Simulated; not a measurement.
# Charge state −2 of C_i (6-fold void) in SiC (F-43m)

Wanted: the geometry of C_i (6-fold void) at charge −2 in SiC (F-43m), and the states that it brings. We take a cell of 54 host atoms with 1 C put in.

Main program and level: unnamed code; plane-wave PAW DFT, r2SCAN; relaxation and single points of a defect supercell at fixed charge in a uniform background.

## Step 1: The starting structure

The cell holds 55 atoms: 27 Si and 28 C. Its edges and angles: a = 9.242 Å, b = 9.242 Å, c = 9.242 Å, α = 60.0°, β = 60.0°, γ = 60.0°. It derives from SiC (space group F-43m). Nearest the centre at fractional (0.208, 0.208, 0.708): C55 at 0.00 Å, C6 at 1.81 Å, Si23 at 1.81 Å, Si11 at 1.81 Å, C24 at 1.81 Å, C12 at 1.81 Å, Si29 at 1.81 Å, C22 at 2.83 Å. The cell carries charge −2.

Known beforehand: the electronic dielectric constant, 7.06, and the static one, 10.43, computed on the host (DFPT, PBEsol, on the r2SCAN cell), and a cell off the functional's own equilibrium shifts the ionic part.

The cell's shortest repeat is 9.2 Å.

## Step 2: Relaxation, r2SCAN

Each atom starts 0.05 Å or so off its site in a random direction: a symmetric start keeps its symmetry, and would miss off-centre moves and Jahn–Teller distortions. Forces are taken on a 2×2×2 shifted mesh. The cell holds 2 electrons more than the neutral one, with a uniform background that keeps it neutral on the whole.

qm2.relax/input.yaml reads:

```yaml
crystal:
  lattice:
    - [0.0, 6.53488873, 6.53488873]
    - [6.53488873, 0.0, 6.53488873]
    - [6.53488873, 6.53488873, 0.0]
  atoms:
    - { symbol: Si, position: [0.0, 0.0, 0.0] }
    - { symbol: C, position: [0.08333333, 0.08333333, 0.08333333] }
    - { symbol: Si, position: [0.0, 0.0, 0.33333333] }
    - { symbol: C, position: [0.08333333, 0.08333333, 0.41666667] }
    - { symbol: Si, position: [0.0, 0.0, 0.66666667] }
    - { symbol: C, position: [0.08333333, 0.08333333, 0.75] }
    - { symbol: Si, position: [0.0, 0.33333333, 0.0] }
    - { symbol: C, position: [0.08333333, 0.41666667, 0.08333333] }
    - { symbol: Si, position: [0.0, 0.33333333, 0.33333333] }
    - { symbol: C, position: [0.08333333, 0.41666667, 0.41666667] }
    - { symbol: Si, position: [0.0, 0.33333333, 0.66666667] }
    - { symbol: C, position: [0.08333333, 0.41666667, 0.75] }
    - { symbol: Si, position: [0.0, 0.66666667, 0.0] }
    - { symbol: C, position: [0.08333333, 0.75, 0.08333333] }
    - { symbol: Si, position: [0.0, 0.66666667, 0.33333333] }
    - { symbol: C, position: [0.08333333, 0.75, 0.41666667] }
    - { symbol: Si, position: [0.0, 0.66666667, 0.66666667] }
    - { symbol: C, position: [0.08333333, 0.75, 0.75] }
    - { symbol: Si, position: [0.33333333, 0.0, 0.0] }
    - { symbol: C, position: [0.41666667, 0.08333333, 0.08333333] }
    - { symbol: Si, position: [0.33333333, 0.0, 0.33333333] }
    - { symbol: C, position: [0.41666667, 0.08333333, 0.41666667] }
    - { symbol: Si, position: [0.33333333, 0.0, 0.66666667] }
    - { symbol: C, position: [0.41666667, 0.08333333, 0.75] }
    - { symbol: Si, position: [0.33333333, 0.33333333, 0.0] }
    - { symbol: C, position: [0.41666667, 0.41666667, 0.08333333] }
    - { symbol: Si, position: [0.33333333, 0.33333333, 0.33333333] }
    - { symbol: C, position: [0.41666667, 0.41666667, 0.41666667] }
    - { symbol: Si, position: [0.33333333, 0.33333333, 0.66666667] }
    - { symbol: C, position: [0.41666667, 0.41666667, 0.75] }
    - { symbol: Si, position: [0.33333333, 0.66666667, 0.0] }
    - { symbol: C, position: [0.41666667, 0.75, 0.08333333] }
    - { symbol: Si, position: [0.33333333, 0.66666667, 0.33333333] }
    - { symbol: C, position: [0.41666667, 0.75, 0.41666667] }
    - { symbol: Si, position: [0.33333333, 0.66666667, 0.66666667] }
    - { symbol: C, position: [0.41666667, 0.75, 0.75] }
    - { symbol: Si, position: [0.66666667, 0.0, 0.0] }
    - { symbol: C, position: [0.75, 0.08333333, 0.08333333] }
    - { symbol: Si, position: [0.66666667, 0.0, 0.33333333] }
    - { symbol: C, position: [0.75, 0.08333333, 0.41666667] }
    - { symbol: Si, position: [0.66666667, 0.0, 0.66666667] }
    - { symbol: C, position: [0.75, 0.08333333, 0.75] }
    - { symbol: Si, position: [0.66666667, 0.33333333, 0.0] }
    - { symbol: C, position: [0.75, 0.41666667, 0.08333333] }
    - { symbol: Si, position: [0.66666667, 0.33333333, 0.33333333] }
    - { symbol: C, position: [0.75, 0.41666667, 0.41666667] }
    - { symbol: Si, position: [0.66666667, 0.33333333, 0.66666667] }
    - { symbol: C, position: [0.75, 0.41666667, 0.75] }
    - { symbol: Si, position: [0.66666667, 0.66666667, 0.0] }
    - { symbol: C, position: [0.75, 0.75, 0.08333333] }
    - { symbol: Si, position: [0.66666667, 0.66666667, 0.33333333] }
    - { symbol: C, position: [0.75, 0.75, 0.41666667] }
    - { symbol: Si, position: [0.66666667, 0.66666667, 0.66666667] }
    - { symbol: C, position: [0.75, 0.75, 0.75] }
    - { symbol: C, position: [0.208333, 0.208333, 0.708333] }
  host:
    repeats: [3, 3, 3]
    atoms:
      - { symbol: Si, position: [0.0, 0.0, 0.0] }
      - { symbol: C, position: [0.25, 0.25, 0.25] }
total_charge: -2
basis:
  ecutwfc: 500
  xc_grid: 2
hamiltonian:
  xc: r2scan
  pseudopotentials: { kind: paw, paw: { folder: soft_1 } }
kpoints:
  mp_grid: { grid: [2, 2, 2], shift: [0.5, 0.5, 0.5] }
scf:
  occupations: { method: fixed }
  max_iter: 60
output:
  forces: true
  charged_corrections:
    epsilon: 7.06
    static_epsilon: 10.43
    defect_position: [0.208333, 0.208333, 0.708333]
relax:
  f_tol: 0.02
  max_steps: 80
  random_displacement: { amplitude: 0.05, seed: 6889 }
checkpoint:
  write: "../qm2.relax.run"
  compress: false
  write_wavefunctions: true
  write_every: 100000
```

On the command line:

```console
> dft run input.yaml --threads 4 --pin off --max-ram 7536MiB --backend cpu --events-out ev --progress --plain --runs-dir out
```

Numbers of over 12 decimals in the logs are rounded to 6 here.

The program printed:

```text
[... repeated set-up lines and file paths are left out, and long positions are rounded to six places ...]
Engine: dft, x86_64-unknown-linux-gnu
Pseudopotentials: kind: paw
Pseudopotential: Si, paw, valence charge 4, recommended cutoff 500 eV (meta_gga), soft_1/Si.paw
Pseudopotential: C, paw, valence charge 4, recommended cutoff 500 eV (meta_gga), soft_1/C.paw
Functional definition: r2SCAN
  parameter k0 = 0.174
  parameter k1 = 0.065
  parameter a1 = 4.9479
  exchange = r2scan_x(k0 = k0, k1 = k1, a1 = a1)
  correlation = r2scan_c
Crystal: 55 atoms, lattice volume = 558.142 Å³
Basis set: ecut = 500 eV, 14163 PW (Γ), exchange–correlation on 144×144×144 points (8 copies of the dense FFT grid, shifted against one another)
Bands: 166, of which v1, the nominal top of the filled ones, is band 111 counted from 1 (110 counted from 0)
Symmetry: 1 space group operations
k-points: 4 of 8 (time reversal used)
Non-local potential: Si, projectors of the file, l = 0: 2, l = 1: 2, l = 2: 1
Non-local potential: C, projectors of the file, l = 0: 2, l = 1: 2, l = 2: 1
PAW form: soft (Blöchl's): semilocal exchange-correlation on the pseudo side does not see the compensation charge
PAW frozen core: Si, regenerated for the run's functional (the file was generated under x = pbe(κ = 0.804, μ = 0.219515), c = pbe(β = 0.066725))
PAW frozen core: C, regenerated for the run's functional (the file was generated under x = pbe(κ = 0.804, μ = 0.219515), c = pbe(β = 0.066725))
PAW one-centre angular grid: Si, 302 points (default); XC on 160 Gauss nodes
PAW one-centre angular grid: C, 302 points (default); XC on 219 of its mesh's 2255 points in the sphere
Initial density: superposition of atomic densities (chi_scale 0.1, normalization cell, long waves kept (reshape's long-wave potential 0.08 eV rms))
Initial wavefunctions: pseudopotential atomic-orbital guess
Functional: x = r2scan, c = r2scan; τ floored in thin density (d = 2e-4 eV/Å³)
SCF iter   1: F=—  HF=-24306.993681 eV  |F-HF|=—  |Δ(HF+E_count)|=         —  Δρ=1.29e-1  dr2=1.16e2  dr2_τ=1.41e1  ethr=3.10e-3  ⟨swp⟩=5.0  Hψ=2327  notcnv=0  defer=210
preconditioner: auto → Resta (q_TF=auto, 2.340 Å⁻¹)  ε∞=4.0  [insulator: Δε(μ)=0.154 eV  Ē_g=13.575 eV  n_scr=112 (ndim 8)  ℏωp=23.4 eV  f_vac=0.000  ε∞_Penn≈4.0]
SCF iter   2: F=—  HF=-24280.741304 eV  |F-HF|=—  |Δ(HF+E_count)|=    2.63e1  Δρ=4.87e-2  dr2=1.39e1  dr2_τ=1.46e0  ethr=3.10e-3  ⟨swp⟩=4.0  Hψ=1278  notcnv=0  defer=208
SCF iter   3: F=—  HF=-24281.350359 eV  |F-HF|=—  |Δ(HF+E_count)|=   6.09e-1  Δρ=2.34e-2  dr2=3.47e0  dr2_τ=2.61e-1  ethr=3.10e-3  ⟨swp⟩=4.0  Hψ=937  notcnv=0  defer=208
SCF iter   4: F=—  HF=-24281.268425 eV  |F-HF|=—  |Δ(HF+E_count)|=   8.19e-2  Δρ=9.68e-3  dr2=3.60e-1  dr2_τ=2.62e-2  ethr=1.56e-3  ⟨swp⟩=3.0  Hψ=818  notcnv=0  defer=208
SCF iter   5: F=—  HF=-24281.340255 eV  |F-HF|=—  |Δ(HF+E_count)|=   7.18e-2  Δρ=1.28e-3  dr2=1.03e-2  dr2_τ=7.49e-4  ethr=1.62e-4  ⟨swp⟩=2.5  Hψ=829  notcnv=0  defer=212
SCF iter   6: F=—  HF=-24281.342194 eV  |F-HF|=—  |Δ(HF+E_count)|=   1.94e-3  Δρ=4.44e-4  dr2=1.15e-3  dr2_τ=1.39e-4  ethr=4.63e-6  ⟨swp⟩=3.0  Hψ=929  notcnv=0  defer=212
SCF iter   7: F=—  HF=-24281.342132 eV  |F-HF|=—  |Δ(HF+E_count)|=   6.20e-5  Δρ=1.28e-4  dr2=1.68e-4  dr2_τ=7.43e-6  ethr=5.20e-7  ⟨swp⟩=2.0  Hψ=1067  notcnv=0  defer=212
SCF iter   8: F=—  HF=-24281.342133 eV  |F-HF|=—  |Δ(HF+E_count)|=   9.62e-7  Δρ=4.53e-5  dr2=2.08e-5  dr2_τ=1.10e-6  ethr=7.56e-8  ⟨swp⟩=2.0  Hψ=805  notcnv=0  defer=212
SCF iter   9: F=-24281.342133 eV  HF=-24281.342133 eV  |F-HF|=2.15e-7  |Δ(HF+E_count)|=   2.69e-7  Δρ=1.11e-5  dr2=9.01e-7  dr2_τ=5.89e-8  ethr=4.50e-9  ⟨swp⟩=5.0  Hψ=1975  notcnv=0
SCF 1 converged in 9 iterations: F = -24281.342133 eV  dr2 = 9.01e-7
  greatest PAW one-centre occupation: 0.761 electrons in one spin orbital (limit 2), on the C atom at site 54 (counted from 0), in its partial waves of l = 0
relax step   1: F+E_penalty+E_count = -24281.34213273 eV  Δ(F+E_penalty+E_count) = +0.000e0 eV  max|allowed force component| = 5.092e0 eV/Å  Δτ_max = 0.0000 Å  (9 SCF iters, dr2 threshold 1.00e-5 eV, accepted)
[... the SCF cycles and remarks between the steps are left out from here to the last step ...]
relax step   2: F+E_penalty+E_count = -24283.03038287 eV  Δ(F+E_penalty+E_count) = -1.688e0 eV  max|allowed force component| = 3.143e0 eV/Å  Δτ_max = 0.0606 Å  (6 SCF iters, dr2 threshold 1.00e-4 eV, accepted)
relax step   3: F+E_penalty+E_count = -24284.05028160 eV  Δ(F+E_penalty+E_count) = -1.020e0 eV  max|allowed force component| = 1.533e0 eV/Å  Δτ_max = 0.2000 Å  (6 SCF iters, dr2 threshold 1.00e-4 eV, accepted)
relax step   4: F+E_penalty+E_count = -24284.82626522 eV  Δ(F+E_penalty+E_count) = -7.760e-1 eV  max|allowed force component| = 1.955e0 eV/Å  Δτ_max = 0.2000 Å  (6 SCF iters, dr2 threshold 1.00e-4 eV, accepted)
relax step   5: F+E_penalty+E_count = -24285.36519783 eV  Δ(F+E_penalty+E_count) = -5.389e-1 eV  max|allowed force component| = 1.783e0 eV/Å  Δτ_max = 0.1918 Å  (6 SCF iters, dr2 threshold 1.00e-4 eV, accepted)
relax step   6: F+E_penalty+E_count = -24285.92908543 eV  Δ(F+E_penalty+E_count) = -5.639e-1 eV  max|allowed force component| = 1.286e0 eV/Å  Δτ_max = 0.2000 Å  (7 SCF iters, dr2 threshold 1.00e-4 eV, accepted)
relax step   7: F+E_penalty+E_count = -24286.23602919 eV  Δ(F+E_penalty+E_count) = -3.069e-1 eV  max|allowed force component| = 2.178e0 eV/Å  Δτ_max = 0.1952 Å  (7 SCF iters, dr2 threshold 1.00e-4 eV, accepted)
relax step   8: F+E_penalty+E_count = -24286.76129962 eV  Δ(F+E_penalty+E_count) = -5.253e-1 eV  max|allowed force component| = 6.999e-1 eV/Å  Δτ_max = 0.2000 Å  (7 SCF iters, dr2 threshold 1.00e-4 eV, accepted)
relax step   9: F+E_penalty+E_count = -24286.78865135 eV  Δ(F+E_penalty+E_count) = -2.735e-2 eV  max|allowed force component| = 1.418e0 eV/Å  Δτ_max = 0.1418 Å  (6 SCF iters, dr2 threshold 5.06e-5 eV, accepted)
relax step  10: F+E_penalty+E_count = -24286.98487376 eV  Δ(F+E_penalty+E_count) = -1.962e-1 eV  max|allowed force component| = 9.801e-1 eV/Å  Δτ_max = 0.2000 Å  (6 SCF iters, dr2 threshold 1.00e-4 eV, accepted)
relax step  11: F+E_penalty+E_count = -24287.12321215 eV  Δ(F+E_penalty+E_count) = -1.383e-1 eV  max|allowed force component| = 5.102e-1 eV/Å  Δτ_max = 0.1991 Å  (6 SCF iters, dr2 threshold 1.00e-4 eV, accepted)
relax step  12: F+E_penalty+E_count = -24287.16255772 eV  Δ(F+E_penalty+E_count) = -3.935e-2 eV  max|allowed force component| = 2.037e-1 eV/Å  Δτ_max = 0.0412 Å  (5 SCF iters, dr2 threshold 7.05e-5 eV, accepted)
relax step  13: F+E_penalty+E_count = -24287.16302237 eV  Δ(F+E_penalty+E_count) = -4.646e-4 eV  max|allowed force component| = 2.173e-1 eV/Å  Δτ_max = 0.0267 Å  (5 SCF iters, dr2 threshold 6.62e-6 eV, accepted)
relax step  14: F+E_penalty+E_count = -24287.16220577 eV  Δ(F+E_penalty+E_count) = +8.166e-4 eV  max|allowed force component| = 2.050e-1 eV/Å  Δτ_max = 0.0309 Å  (5 SCF iters, dr2 threshold 7.53e-6 eV, rejected (line search))
relax step  15: F+E_penalty+E_count = -24287.16609674 eV  Δ(F+E_penalty+E_count) = -3.074e-3 eV  max|allowed force component| = 1.359e-1 eV/Å  Δτ_max = 0.0140 Å  (7 SCF iters, accepted)
relax step  16: F+E_penalty+E_count = -24287.16702556 eV  Δ(F+E_penalty+E_count) = -9.288e-4 eV  max|allowed force component| = 3.806e-2 eV/Å  Δτ_max = 0.0121 Å  (5 SCF iters, dr2 threshold 7.23e-6 eV, accepted)
relax step  17: F+E_penalty+E_count = -24287.16511763 eV  Δ(F+E_penalty+E_count) = +1.908e-3 eV  max|allowed force component| = 1.227e-1 eV/Å  Δτ_max = 0.0169 Å  (7 SCF iters, rejected (line search))
relax step  18: F+E_penalty+E_count = -24287.16722853 eV  Δ(F+E_penalty+E_count) = -2.030e-4 eV  max|allowed force component| = 2.787e-2 eV/Å  Δτ_max = 0.0045 Å  (6 SCF iters, accepted)
relax step  19: F+E_penalty+E_count = -24287.16715194 eV  Δ(F+E_penalty+E_count) = +7.659e-5 eV  max|allowed force component| = 2.945e-2 eV/Å  Δτ_max = 0.0037 Å  (5 SCF iters, rejected (line search))
SCF iter   1: F=—  HF=-24287.167539 eV  |F-HF|=—  |Δ(HF+E_count)|=         —  Δρ=2.01e-4  dr2=3.08e-4  dr2_τ=1.18e-4  ethr=1.48e-6  ⟨swp⟩=5.0  Hψ=1329  notcnv=0  defer=212
SCF iter   2: F=—  HF=-24287.167505 eV  |F-HF|=—  |Δ(HF+E_count)|=   3.32e-5  Δρ=9.88e-5  dr2=5.71e-5  dr2_τ=4.88e-6  ethr=1.39e-7  ⟨swp⟩=2.0  Hψ=969  notcnv=0  defer=211
SCF iter   3: F=—  HF=-24287.167270 eV  |F-HF|=—  |Δ(HF+E_count)|=   2.35e-4  Δρ=5.31e-5  dr2=1.50e-5  dr2_τ=6.88e-7  ethr=2.57e-8  ⟨swp⟩=2.0  Hψ=914  notcnv=0  defer=196
SCF iter   4: F=—  HF=-24287.167269 eV  |F-HF|=—  |Δ(HF+E_count)|=   9.97e-7  Δρ=8.78e-6  dr2=2.83e-7  dr2_τ=2.30e-8  ethr=6.74e-9  ⟨swp⟩=2.0  Hψ=888  notcnv=0  defer=196
SCF iter   5: F=-24287.167269 eV  HF=-24287.167269 eV  |F-HF|=3.38e-9  |Δ(HF+E_count)|=   1.14e-7  Δρ=2.35e-6  dr2=2.54e-8  dr2_τ=2.75e-9  ethr=4.50e-11  ⟨swp⟩=5.0  Hψ=2229  notcnv=0
SCF 20 converged in 5 iterations: F = -24287.167269 eV  dr2 = 2.54e-8
relax step  20: F+E_penalty+E_count = -24287.16726950 eV  Δ(F+E_penalty+E_count) = -4.097e-5 eV  max|allowed force component| = 8.735e-3 eV/Å  Δτ_max = 0.0013 Å  (5 SCF iters, accepted)
NSCF: frozen V_eff on 4 k-points
the band table was solved once a step of the walk had ended and its energy, with any forces and stress, was formed, with the checks that follow a solve (3878 applications of the Hamiltonian). They found nothing against the state; [...]
iter 1 solved again at ethr=1.15e-11 eV; its pass at ethr=3.10e-3 eV (dr2=2.56e-8 eV) is discarded
SCF iter   1: F=—  HF=-24287.167269 eV  |F-HF|=—  |Δ(HF+E_count)|=         —  Δρ=2.35e-6  dr2=2.55e-8  dr2_τ=2.75e-9  ethr=1.15e-11  ⟨swp⟩=1.0  Hψ=1844  notcnv=0
SCF iter   2: F=-24287.167270 eV  HF=-24287.167270 eV  |F-HF|=4.32e-9  |Δ(HF+E_count)|=   5.00e-9  Δρ=1.36e-6  dr2=7.35e-9  dr2_τ=2.82e-10  ethr=1.15e-11  ⟨swp⟩=4.0  Hψ=1580  notcnv=0
SCF 21 converged in 2 iterations: F = -24287.167270 eV  dr2 = 7.35e-9
NSCF: frozen V_eff on 4 k-points
the band table was solved once a step of the walk had ended and its energy, with any forces and stress, was formed, with the checks that follow a solve (2475 applications of the Hamiltonian). They found nothing against the state; [...]
SCF converged after 2 iterations
Free energy (F): -24287.167270 eV
Harris-Foulkes:  -24287.167270 eV  (|F-HF|=4.32e-9)
Internal energy: -24287.167270 eV  (E = F + TS)
E sigma→0 (E₀):  -24287.167270 eV
Fermi energy:    11.557961 eV
--- Per-component energies (eV) ---
  E_band       = 741.849764
  E_kinetic    = 3762.457251
  E_local      = -2704.412571  (includes V_loc(G=0)·N_el)
  E_nonlocal   = 1223.105330
  E_hartree    = 929.269853
  E_xc         = -2814.823002
  E_vxc        = -3287.125183  (∫ρ·V_xc dr)
  E_paw        = -16842.944798  (= ΣΔE_a)
  E_vpaw       = -264.617614  (= ΣTr[D̂ρ^β])
  E_aug_tail   = 0.000397  (compensation charges beyond the density's cutoff)
  E_vtau       = 153.902498  (kinetic-family band-sum trace: ∫τ·v_τ [+ j·A + Jᵃ·Aᵃ] dr)
  E_ewald      = -7837.062367
  E_core_change = -2.757362  (= ΣΔE_core)
  E_smearing   = -0.000000  (= −TS)
  E_closure    = 0.000000  (closes the sum)
  E_deformation_potential = -36.594934  (in the stress; not in F)
  Σ components = -24287.167270   (vs F -24287.167270, Δ=0.00e0)
--- Forces (eV/Å), atoms counted from 1 ---
  atom   1  Si    -0.00136232    -0.00268048     0.00072377
  atom   2  C      0.00502482    -0.00213062     0.00422702
  [... 3 atoms left out ...]
  atom   6  C      0.00012874     0.00324681     0.00340127
  [... 3 atoms left out ...]
  atom  10  C      0.00149545    -0.00059838    -0.00107350
  atom  11  Si    -0.00112105     0.00081375     0.00124701
  atom  12  C      0.00264342     0.00612728    -0.00220070
  [... 9 atoms left out ...]
  atom  22  C      0.00721191    -0.00455259     0.00363440
  atom  23  Si     0.00135659    -0.00128037    -0.00005009
  atom  24  C      0.00201132     0.00109331     0.00178206
  [... 4 atoms left out ...]
  atom  29  Si     0.00164363    -0.00384480     0.00149022
  [... 25 atoms left out ...]
  atom  55  C      0.00221886    -0.00238157    -0.00225719
  max |Σ_I F_I| component: 4.05e-3 eV/Å
--- Charged-cell corrections in eV (Makov–Payne, q = -2.000 e, ε = 10.430) ---
  F (periodic)     = -24287.167270  (uncorrected; the corrections below are reported, never added to it)
  E_corr1          = +0.968625  (monopole, q²α_M/2εL)
  F Makov-Payne    = -24286.198645  (F + E_corr1; no measured alignment; for a localised charge, not one spread in a band: unchecked)
  no potential alignment in this run, which stands beside a crystal: run the host's input off dft write-host-input, and read the two finished runs by dft place-levels (neither reads a slab, a wire or a sheet, whose cell leaves a vacuum)
--- Band table (eV) ---
  k-point 0: bands = ["-6.9248", "-6.0993", "-5.4509", "-4.9043", [... 158 left out ...] "18.3566", "18.4256", "18.5359", "18.7059"]
  k-point 1: bands = ["-6.7196", "-6.1360", "-5.7956", "-5.4549", [... 158 left out ...] "18.2315", "18.2944", "18.3631", "18.4138"]
  [... further k-points left out ...]
--- Relaxed structure (20 steps of the walk, 17 accepted, 0 SCFs on fresh bases) ---
  F+E_penalty+E_count = -24287.16726950 eV   max|allowed force component| = 8.735e-3 eV/Å
  atoms:
    - { symbol: Si, position: [-0.000999, 0.003856, -0.003564] }
    - { symbol: C, position: [0.076422, 0.088182, 0.086999] }
    [... 3 atoms left out ...]
    - { symbol: C, position: [0.069005, 0.082713, 0.748292] }
    [... 3 atoms left out ...]
    - { symbol: C, position: [0.080692, 0.416107, 0.418013] }
    - { symbol: Si, position: [-0.001018, 0.330858, 0.669442] }
    - { symbol: C, position: [0.076398, 0.421446, 0.753759] }
    [... 9 atoms left out ...]
    - { symbol: C, position: [0.414894, 0.081054, 0.411330] }
    - { symbol: Si, position: [0.315066, -0.009398, 0.656186] }
    - { symbol: C, position: [0.476685, 0.097041, 0.762638] }
    [... 4 atoms left out ...]
    - { symbol: Si, position: [0.330660, 0.324935, 0.674493] }
    [... 25 atoms left out ...]
    - { symbol: C, position: [0.325398, 0.093108, 0.758685] }
```

Wall time 7.7 min (4 threads of Intel Xeon Platinum 8259CL at 2.50GHz (Skylake/Cascade Lake), shared host); peak memory 2.8 GiB; 28 min of CPU time.

(Continued in part 2 of 2.)

[Logs are printed without paths, hosts, clocks, repeated set-up lines and the standing remarks that a program may print on its own settings, such as how far it seeks lower states.]

[Hosts, paths, dates, database ids (printed as entryN), source tags and the programs' standing remarks are cut or masked in the printed files.]

[A defect's name tells the site on which it was built; relaxed atoms can leave that site.]

[For some hosts the program warned that the k-mesh of the response run may be too coarse for force constants and the static dielectric constant; such warnings are not shown here.]
